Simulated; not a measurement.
# Simulated STM of Pd(110)-(2x1)-Ag surface alloy, part 2 of 3

Aim: Tersoff-Hamann images and vacuum spectra of Pd(110)-(2x1)-Ag surface alloy.

Plane-wave DFT, PBE, built-in PAW (the session's first sound run).

So far, work function, upper face (eV): step 2 (relaxation) 4.53.

## Step 3: Band densities for the images

This step: plane-wave DFT, PBE, built-in PAW; Tersoff-Hamann images.

In the Tersoff-Hamann model the current follows the density of the states between the Fermi level and the bias, at the tip's place. That density is a faint tail, so the mesh is dense, empty bands are added and converged tightly, and narrow windows give the spectrum.

Contents of input.yaml:

```yaml
crystal:
  lattice:
    - [3.89, 0.0, 0.0]
    - [0.0, 5.5012907576, 0.0]
    - [0.0, 0.0, 22.8972907576]
  atoms:
    - { symbol: Pd, position: [0.0, 0.0, 0.3712229578] }
    - { symbol: Pd, position: [0.0, 0.5, 0.3712229578] }
    - { symbol: Pd, position: [0.5, 0.25, 0.4312878233] }
    - { symbol: Pd, position: [0.5, 0.75, 0.4312878233] }
    - { symbol: Pd, position: [0.0, 0.0, 0.4923782781] }
    - { symbol: Pd, position: [0.0, 0.5, 0.4945483304] }
    - { symbol: Pd, position: [0.5, 0.25039347, 0.5566525136] }
    - { symbol: Pd, position: [0.5, 0.74960653, 0.5566525136] }
    - { symbol: Pd, position: [0.0, 0.0, 0.6126166387] }
    - { symbol: Ag, position: [0.0, 0.5, 0.6222214013] }
kpoints:
  mp_grid: { grid: [16, 12, 1] }
hamiltonian:
  xc: pbe
scf:
  occupations: { method: fermi_dirac, width: 0.05 }
  convergence: { dr2_threshold: 1.0e-09 }
  n_extra_bands: 22
efield:
  axis: 3
  dipole_correction: true
  ramp_position: 0.97
  ramp_width: 0.06
output:
  band_densities:
    - { e_range: [-0.3, 0] }
    - { e_range: [-1.0, 0] }
    - { e_range: [-2.0, 0] }
    - { e_range: [0, 0.3] }
    - { e_range: [0, 1.0] }
    - { e_range: [0, 2.0] }
    - { e_range: [-2.0, -1.8] }
    - { e_range: [-1.8, -1.6] }
    - { e_range: [-1.6, -1.4] }
    - { e_range: [-1.4, -1.2] }
    - { e_range: [-1.2, -1.0] }
    - { e_range: [-1.0, -0.8] }
    - { e_range: [-0.8, -0.6] }
    - { e_range: [-0.6, -0.4] }
    - { e_range: [-0.4, -0.2] }
    - { e_range: [-0.2, 0.0] }
    - { e_range: [0.0, 0.2] }
    - { e_range: [0.2, 0.4] }
    - { e_range: [0.4, 0.6] }
    - { e_range: [0.6, 0.8] }
    - { e_range: [0.8, 1.0] }
    - { e_range: [1.0, 1.2] }
    - { e_range: [1.2, 1.4] }
    - { e_range: [1.4, 1.6] }
    - { e_range: [1.6, 1.8] }
    - { e_range: [1.8, 2.0] }
  band_residual_tolerance: 0.0001
  dos: { projected: true, e_range: [-5, 4] }
  write_potential: true
  write_density: true
  volumetric_format: npy
```

The run is started by

```console
$ dft run input.yaml --threads 4 --pin off --max-ram 6144MiB --backend cpu --events-out ev --progress --plain --runs-dir out
```

Numbers of over 12 decimals in the logs are rounded to 6 here.

The log of the run:

```text
[...]
Crystal: 10 atoms, lattice volume = 490.003 Å³
Basis set: ecut = 420 eV, 9587 PW (Γ)
Bands: 113, of which v1, the nominal top of the filled ones, is band 91 counted from 1 (90 counted from 0)
Symmetry: 4 space group operations
[...]
k-points: 63 of 192
[...]
SCF iter   1: F=—  HF=-70342.468410 eV  |F-HF|=—  |Δ(HF+E_count)|=         —  Δρ=5.87e-3  dr2=5.20e-1  ethr=1.77e-3  p=0.016 e·Å  D=5.98e-3 V/Å  ΔV_dip=-0.14 eV  dr2_dipole=1.10e-2  V_vac-E_F(+/−)=4.48/4.62 eV  ⟨swp⟩=8.1  Hψ=31578  notcnv=0  defer=274
[...]
SCF iter  15: F=-70342.451633 eV  HF=-70342.451633 eV  |F-HF|=4.66e-10  |Δ(HF+E_count)|=   2.18e-9  Δρ=1.36e-7  dr2=1.57e-10  ethr=1.00e-12  p=0.023 e·Å  D=8.60e-3 V/Å  ΔV_dip=-0.20 eV  dr2_dipole=2.95e-13  V_vac-E_F(+/−)=4.53/4.73 eV  ⟨swp⟩=19.0  Hψ=31278  notcnv=0
SCF 1 converged in 15 iterations: F = -70342.451633 eV  dr2 = 1.57e-10
[...]
WARN: The output density's exchange-correlation potential varies sharply where the density is thin. Do not read a vacuum level from v_tot or v_xc, or from such a field of the output density. On a cell that repeats whose density bears no net charge and no dipole along the vacuum's axis use v_es (v_loc + v_h of the components); under efield.dipole_correction with no amplitude use v_es + v_field, which holds any externa [...]
SCF converged after 15 iterations
Free energy (F): -70342.451633 eV
[...]
Internal energy: -70342.290117 eV  (E = F + TS)
E sigma→0 (E₀):  -70342.370875 eV
Entropy (-TS):   -0.161517 eV (-16.152 meV/atom)
Fermi energy:    2.710109 eV
Dipole field:    D = 0.008597 V/Å  (p = 0.023279 e·Å, saw-weighted, corrected)
Work function:   Φ+ = 4.5333 eV   Φ− = 4.7301 eV
[...]
--- Band table (eV; the first three rows and the last of 63) ---
  k-point 0: bands = [... 87 lower, 2.5269, 2.7329, 2.7661, 2.8720, 2.9023, 3.0110, 4.7757, 5.2251, ... 18 higher]
  k-point 1: bands = [... 87 lower, 2.5838, 2.6790, 2.7684, 2.8422, 2.9215, 2.9949, 4.4217, 4.7902, ... 18 higher]
  k-point 2: bands = [... 87 lower, 2.5448, 2.6601, 2.7381, 2.8077, 2.9756, 2.9875, 3.6623, 3.9305, ... 18 higher]
  k-point 62: bands = [... 87 lower, 2.1819, 2.1982, 2.4407, 3.2891, 3.4534, 3.6799, 3.6810, 4.6359, ... 18 higher]
--- Band densities, each state counted as filled ---
  window                                       electrons  max residual (eV)  cut levels
  e_range: [-0.3, 0]                            6.708333             5.2e-6           0
  e_range: [-1, 0]                             23.385417             5.2e-6           0
  e_range: [-2, 0]                             43.947917             5.2e-6           0
  e_range: [0, 0.3]                             3.937500             2.3e-5           0
  e_range: [0, 1]                               6.041667             4.2e-5           0
  e_range: [0, 2]                               8.656250             4.5e-5           0
  e_range: [-2, -1.8]                           4.177083             2.2e-6           0
  e_range: [-1.8, -1.6]                         3.739583             2.1e-6           0
  e_range: [-1.6, -1.4]                         3.750000             2.1e-6           0
  e_range: [-1.4, -1.2]                         4.395833             2.0e-6           0
  e_range: [-1.2, -1]                           4.500000             2.3e-6           0
  e_range: [-1, -0.8]                           4.135417             2.3e-6           0
  e_range: [-0.8, -0.6]                         4.979167             2.2e-6           0
  e_range: [-0.6, -0.4]                         4.875000             2.1e-6           0
  e_range: [-0.4, -0.2]                         5.177083             2.1e-6           0
  e_range: [-0.2, 0]                            4.218750             5.2e-6           0
  e_range: [0, 0.2]                             3.270833             2.3e-5           0
  e_range: [0.2, 0.4]                           0.979167             2.0e-5           0
  e_range: [0.4, 0.6]                           0.677083             2.2e-5           0
  e_range: [0.6, 0.8]                           0.479167             3.4e-5           0
  e_range: [0.8, 1]                             0.635417             4.2e-5           0
  e_range: [1, 1.2]                             0.552083             4.1e-5           0
  e_range: [1.2, 1.4]                           0.500000             4.1e-5           0
  e_range: [1.4, 1.6]                           0.489583             2.8e-5           0
  e_range: [1.6, 1.8]                           0.666667             3.0e-5           0
  e_range: [1.8, 2]                             0.406250             4.5e-5           0
```

Run time: 3 min. Hardware: 4 threads of Arm Neoverse V2, shared host; peak memory 3.7 GiB.

In the SCF lines HF is the Harris–Foulkes energy and dr2 the Hartree energy of the density residual, in eV; the loop may stop once dr2 is under the threshold and the program's other checks hold. Hψ counts applications of the Hamiltonian.

This step gave:

| Item | Value |
| --- | --- |
| energy at zero smearing | -70342.3709 eV |
| work function, upper face | 4.533 eV |
| dipole along the normal | 0.02328 e·Å |
| decay constant at -0.3 V | 1.251 Å⁻¹ |
| decay constant at -1 V | 1.237 Å⁻¹ |
| decay constant at -2 V | 1.259 Å⁻¹ |
| decay constant at +0.3 V | 1.045 Å⁻¹ |
| decay constant at +1 V | 1.050 Å⁻¹ |
| decay constant at +2 V | 1.057 Å⁻¹ |
| step between the vacuum levels | -0.1968 eV |

Tip height over the top atom over a1 and a2. Constant current at the density 3.040e-05 e/Å^3, sample bias +0.3 V.

Values in Å, 12 rows by 16 columns, each cell a mean:
```
3.56 3.55 3.54 3.52 3.49 3.47 3.44 3.43 3.42 3.43 3.45 3.48 3.50 3.53 3.54 3.55
3.55 3.55 3.53 3.51 3.49 3.46 3.44 3.42 3.42 3.43 3.45 3.47 3.50 3.52 3.54 3.55
3.56 3.55 3.53 3.51 3.49 3.46 3.43 3.42 3.41 3.42 3.44 3.47 3.50 3.52 3.54 3.55
3.56 3.56 3.54 3.52 3.49 3.46 3.44 3.42 3.42 3.43 3.45 3.48 3.50 3.53 3.55 3.56
3.57 3.57 3.55 3.53 3.50 3.47 3.45 3.43 3.43 3.43 3.46 3.48 3.51 3.54 3.56 3.57
3.58 3.57 3.56 3.53 3.51 3.48 3.45 3.43 3.43 3.44 3.46 3.49 3.52 3.55 3.57 3.58
3.58 3.57 3.56 3.53 3.50 3.48 3.45 3.43 3.43 3.44 3.46 3.49 3.52 3.54 3.56 3.57
3.57 3.56 3.55 3.52 3.50 3.47 3.44 3.42 3.42 3.43 3.45 3.48 3.51 3.53 3.55 3.56
3.56 3.55 3.54 3.51 3.49 3.46 3.44 3.42 3.42 3.42 3.45 3.47 3.50 3.53 3.54 3.55
3.55 3.55 3.53 3.51 3.49 3.46 3.44 3.42 3.42 3.42 3.44 3.47 3.50 3.52 3.54 3.55
3.56 3.55 3.54 3.51 3.49 3.46 3.44 3.42 3.42 3.43 3.45 3.47 3.50 3.52 3.54 3.55
3.56 3.55 3.54 3.52 3.49 3.47 3.44 3.43 3.42 3.43 3.45 3.48 3.50 3.53 3.54 3.55
```
Columns: a1 from 0 to 0.963; rows upwards: a2 from 0 to 0.95.

Tip height over the top atom over a1 and a2. Constant current at the density 2.312e-04 e/Å^3, sample bias +2 V.

Ten even steps from '_' (3.39 Å) to '@' (3.61 Å):
```
####******++==----::..____________..::----==++******##
####******++==----::..____________..::----==++******##
####******++==--::::..____________..::::--==++******##
######****++==----::..____________..::----==++****####
########**++++==--::..____________..::--==++++**######
%%%%%%####**++==--::....________....::--==++**####%%%%
%%%%%%%%##****++==--::....____....::--==++****##%%%%%%
@@@@@@%%%%##**++==--::::........::::--==++**##%%%%@@@@
@@@@@@@@%%##**++++==--::........::--==++++**##%%@@@@@@
@@@@@@@@%%####**++==--::........::--==++**####%%@@@@@@
@@@@@@@@%%##**++++==--::........::--==++++**##%%@@@@@@
@@@@@@%%%%##**++==--::::........::::--==++**##%%%%@@@@
%%%%%%%%##****++==--::....____....::--==++****##%%%%%%
%%%%%%####**++==--::....________....::--==++**####%%%%
########**++++==--::..____________..::--==++++**######
######****++==----::..____________..::----==++****####
####******++==--::::..____________..::::--==++******##
####******++==----::..____________..::----==++******##
####******++==----::..____________..::----==++******##
####******++==----::....________....::----==++******##
```
Columns: a1 from 0 to 0.963; rows upwards: a2 from 0 to 0.95.

Tip height over the top atom over a1 and a2. Constant current at the density 9.001e-06 e/Å^3, sample bias -0.3 V.

Ten even steps from '_' (3.28 Å) to '@' (3.72 Å):
```
@@@@@@@@%%%%##****++==----::::----==++****##%%%%@@@@@@
@@@@@@%%%%####**++==----::::::::----==++**####%%%%@@@@
%%%%%%%%####**++====--::::....::::--====++**####%%%%%%
########****++====--::............::--====++****######
********++++====--::::..________..::::--====++++******
****++++++====--::::..____________..::::--====++++++**
++++++++====----::....____________....::----====++++++
++++++++====----::....____________....::----====++++++
++++++++====----::....____________....::----====++++++
++++++++====----::....____________....::----====++++++
++++++++====----::....____________....::----====++++++
++++++++====----::....____________....::----====++++++
++++++++====----::....____________....::----====++++++
****++++++====--::::..____________..::::--====++++++**
********++++====--::::..________..::::--====++++******
########****++====--::............::--====++****######
%%%%%%%%####**++====--::::....::::--====++**####%%%%%%
@@@@@@%%%%####**++==----::::::::----==++**####%%%%@@@@
@@@@@@@@%%%%##****++==----::::----==++****##%%%%@@@@@@
@@@@@@@@@@%%####**++==----::::----==++**####%%@@@@@@@@
```
Columns: a1 from 0 to 0.963; rows upwards: a2 from 0 to 0.95.

Tip height over the top atom over a1 and a2. Constant current at the density 6.592e-05 e/Å^3, sample bias -2 V.

Values in Å, 12 rows by 16 columns, each cell a mean:
```
3.56 3.56 3.54 3.51 3.47 3.43 3.39 3.37 3.36 3.37 3.41 3.44 3.48 3.52 3.54 3.56
3.56 3.55 3.53 3.50 3.47 3.43 3.39 3.37 3.36 3.37 3.41 3.44 3.48 3.52 3.54 3.56
3.57 3.56 3.54 3.51 3.47 3.44 3.40 3.38 3.37 3.38 3.41 3.45 3.49 3.52 3.55 3.56
3.59 3.58 3.56 3.53 3.50 3.46 3.42 3.40 3.39 3.41 3.44 3.47 3.51 3.54 3.57 3.58
3.61 3.60 3.58 3.55 3.52 3.48 3.45 3.42 3.42 3.43 3.46 3.50 3.53 3.57 3.59 3.61
3.62 3.61 3.60 3.57 3.53 3.50 3.46 3.44 3.43 3.44 3.47 3.51 3.55 3.58 3.60 3.62
3.62 3.61 3.59 3.56 3.53 3.49 3.45 3.43 3.42 3.44 3.47 3.50 3.54 3.57 3.60 3.61
3.60 3.59 3.57 3.54 3.50 3.47 3.43 3.41 3.40 3.42 3.45 3.48 3.52 3.55 3.58 3.59
3.57 3.56 3.55 3.52 3.48 3.44 3.41 3.38 3.38 3.39 3.42 3.46 3.50 3.53 3.55 3.57
3.56 3.55 3.53 3.50 3.47 3.43 3.39 3.37 3.36 3.38 3.41 3.44 3.48 3.52 3.54 3.56
3.56 3.55 3.54 3.50 3.47 3.43 3.39 3.36 3.36 3.37 3.41 3.44 3.48 3.52 3.54 3.56
3.56 3.56 3.54 3.51 3.47 3.43 3.39 3.37 3.36 3.37 3.41 3.45 3.49 3.52 3.55 3.56
```
Columns: a1 from 0 to 0.963; rows upwards: a2 from 0 to 0.95.

Density over a1 and a2. Constant height 3.5 Å over the top atom, sample bias -1 V.

Ten even steps from '_' (3.00 × 1e-5 e/Å³) to '@' (6.15 × 1e-5 e/Å³):
```
@@@@@@%%%%##**++==--::............::--==++**##%%%%@@@@
@@@@%%%%##**++==--::::............::::--==++**##%%%%@@
%%%%%%##****++==--::....________....::--==++****##%%%%
######****++==--::::..____________..::::--==++****####
####****++++==--::....____________....::--==++++****##
####****++====--::....____________....::--====++****##
####****++====--::....____________....::--====++****##
######**++++==--::....____________....::--==++++**####
######****++==--::....____________....::--==++****####
########**++==--::::..____________..::::--==++**######
######****++==--::....____________....::--==++****####
######**++++==--::....____________....::--==++++**####
####****++====--::....____________....::--====++****##
####****++====--::....____________....::--====++****##
####****++++==--::....____________....::--==++++****##
######****++==--::::..____________..::::--==++****####
%%%%%%##****++==--::....________....::--==++****##%%%%
@@@@%%%%##**++==--::::............::::--==++**##%%%%@@
@@@@@@%%%%##**++==--::............::--==++**##%%%%@@@@
@@@@@@%%%%##**++==--::............::--==++**##%%%%@@@@
```
Columns: a1 from 0 to 0.963; rows upwards: a2 from 0 to 0.95.

Local density of states 4 A over the top atom against energy, zero at the Fermi level; values in e/(Å³ eV):

```
energy (eV)  mean over the cell  over Ag (atom 10)  over Pd (atom 9)
      -1.90              3.8e-6             6.1e-6            2.5e-6
      -1.70              5.9e-6             9.8e-6            3.8e-6
      -1.50              3.9e-6             5.5e-6            2.6e-6
      -1.30              5.6e-6             8.2e-6            4.4e-6
      -1.10              1.2e-5             1.7e-5            1.0e-5
      -0.90              1.4e-5             1.8e-5            1.7e-5
      -0.70              2.0e-5             2.6e-5            2.4e-5
      -0.50              1.0e-5             1.3e-5            1.3e-5
      -0.30              9.2e-6             9.1e-6            1.4e-5
      -0.10              9.0e-6             9.5e-6            1.5e-5
       0.10              1.8e-5             2.1e-5            1.8e-5
       0.30              7.3e-5             8.2e-5            8.1e-5
       0.50              5.8e-5             7.0e-5            6.3e-5
       0.70              4.5e-5             5.6e-5            4.8e-5
       0.90              4.5e-5             5.9e-5            4.5e-5
       1.10              2.8e-5             3.5e-5            3.0e-5
       1.30              4.9e-5             6.4e-5            4.9e-5
       1.50              2.0e-5             1.9e-5            2.5e-5
       1.70              5.5e-5             6.8e-5            6.4e-5
       1.90              1.3e-5             1.4e-5            1.5e-5
```

States from -0.3 to 0 eV. The planar mean of the window's density by height over the top atom:

```
height over the top atom (Å)  planar mean of the window's density (e/Å³)
                        1.50                                     0.00124
                        1.75                                      6.8e-4
                        2.00                                      3.7e-4
                        2.25                                      2.0e-4
                        2.50                                      1.1e-4
                        2.75                                      5.8e-5
                        3.00                                      3.1e-5
                        3.25                                      1.7e-5
                        3.50                                      9.0e-6
                        3.75                                      4.8e-6
                        4.00                                      2.6e-6
                        4.25                                      1.4e-6
                        4.50                                      7.4e-7
                        4.75                                      3.9e-7
                        5.00                                      2.1e-7
                        5.25                                      1.1e-7
                        5.50                                      6.0e-8
                        5.75                                      3.2e-8
                        6.00                                      1.7e-8
                        6.25                                      9.4e-9
                        6.50                                      5.1e-9
                        6.75                                      2.8e-9
                        7.00                                      1.5e-9
```

Projected DOS per atom over height of the atomic layer and energy from the Fermi level. Layers: Pd2 Pd2 Pd2 Pd2 AgPd from below.

Values in states/eV, 22 rows by 5 columns, each cell a mean:
```
0.01 0.02 0.02 0.02 0.03
0.01 0.02 0.02 0.02 0.04
0.02 0.02 0.02 0.03 0.08
0.02 0.04 0.03 0.04 0.08
0.03 0.04 0.03 0.04 0.07
0.03 0.04 0.04 0.05 0.08
0.05 0.06 0.07 0.07 0.12
0.06 0.07 0.08 0.08 0.14
0.14 0.13 0.16 0.14 0.24
1.73 1.81 1.70 1.33 0.77
3.17 2.43 2.15 2.31 1.62
2.72 2.07 1.49 2.55 2.05
2.60 1.87 2.01 2.30 1.98
2.67 1.26 1.85 1.46 1.70
2.72 1.84 1.99 2.20 1.84
2.34 1.93 1.94 2.18 1.61
1.85 2.13 1.93 2.13 2.28
1.88 2.69 1.58 1.79 2.46
0.86 1.69 1.51 1.27 2.83
0.86 2.09 2.35 1.77 3.45
0.49 1.75 2.71 2.03 2.25
0.14 0.44 0.73 0.61 0.74
```
Columns: height of the atomic layer (Å) from 8.5 to 14.1; rows upwards: energy from the Fermi level (eV) from -4.97 to 3.92.

Band density in the cb plane at fractional x = 0.000, with atoms of Pd and Ag within 0.2 Å of it.

Values in Å⁻³, 8 rows by 16 columns, each cell a mean:
```
0.00 0.05 0.30 0.08 0.09 0.30 0.03 0.13 0.16 0.02 0.00 0.00 0.00 0.00 0.00 0.00
0.00 0.01 0.03 0.01 0.01 0.03 0.00 0.01 0.02 0.00 0.00 0.00 0.00 0.00 0.00 0.00
0.00 0.02 0.07 0.02 0.01 0.06 0.01 0.00 0.01 0.00 0.00 0.00 0.00 0.00 0.00 0.00
0.00 0.07 0.43 0.12 0.08 0.32 0.05 0.01 0.05 0.00 0.00 0.00 0.00 0.00 0.00 0.00
0.00 0.05 0.32 0.09 0.05 0.25 0.03 0.01 0.04 0.00 0.00 0.00 0.00 0.00 0.00 0.00
0.00 0.01 0.03 0.01 0.01 0.03 0.00 0.00 0.01 0.00 0.00 0.00 0.00 0.00 0.00 0.00
0.00 0.01 0.07 0.02 0.02 0.07 0.01 0.02 0.04 0.01 0.00 0.00 0.00 0.00 0.00 0.00
0.00 0.06 0.39 0.11 0.16 0.43 0.05 0.21 0.25 0.02 0.00 0.00 0.00 0.00 0.00 0.00
```
Columns run along c (16.0 Å, from fractional 0.27 to 0.97 of the cell), rows up along b (5.5 Å). Atoms in or near the plane, at fractional coordinates: Pd at (0.37, 0.00), Pd at (0.37, 0.50), Pd at (0.49, 0.00), Pd at (0.49, 0.50), Pd at (0.61, 0.00), Ag at (0.62, 0.50).

(Part 2 of 3 ends here.)

[Logs are printed without paths, hosts, clocks, repeated set-up lines and the standing remarks that a program may print on its own settings, such as how far it seeks lower states.]

[Hosts, paths, dates, database ids (printed as entryN), source tags and the programs' standing remarks are cut or masked in the printed files.]
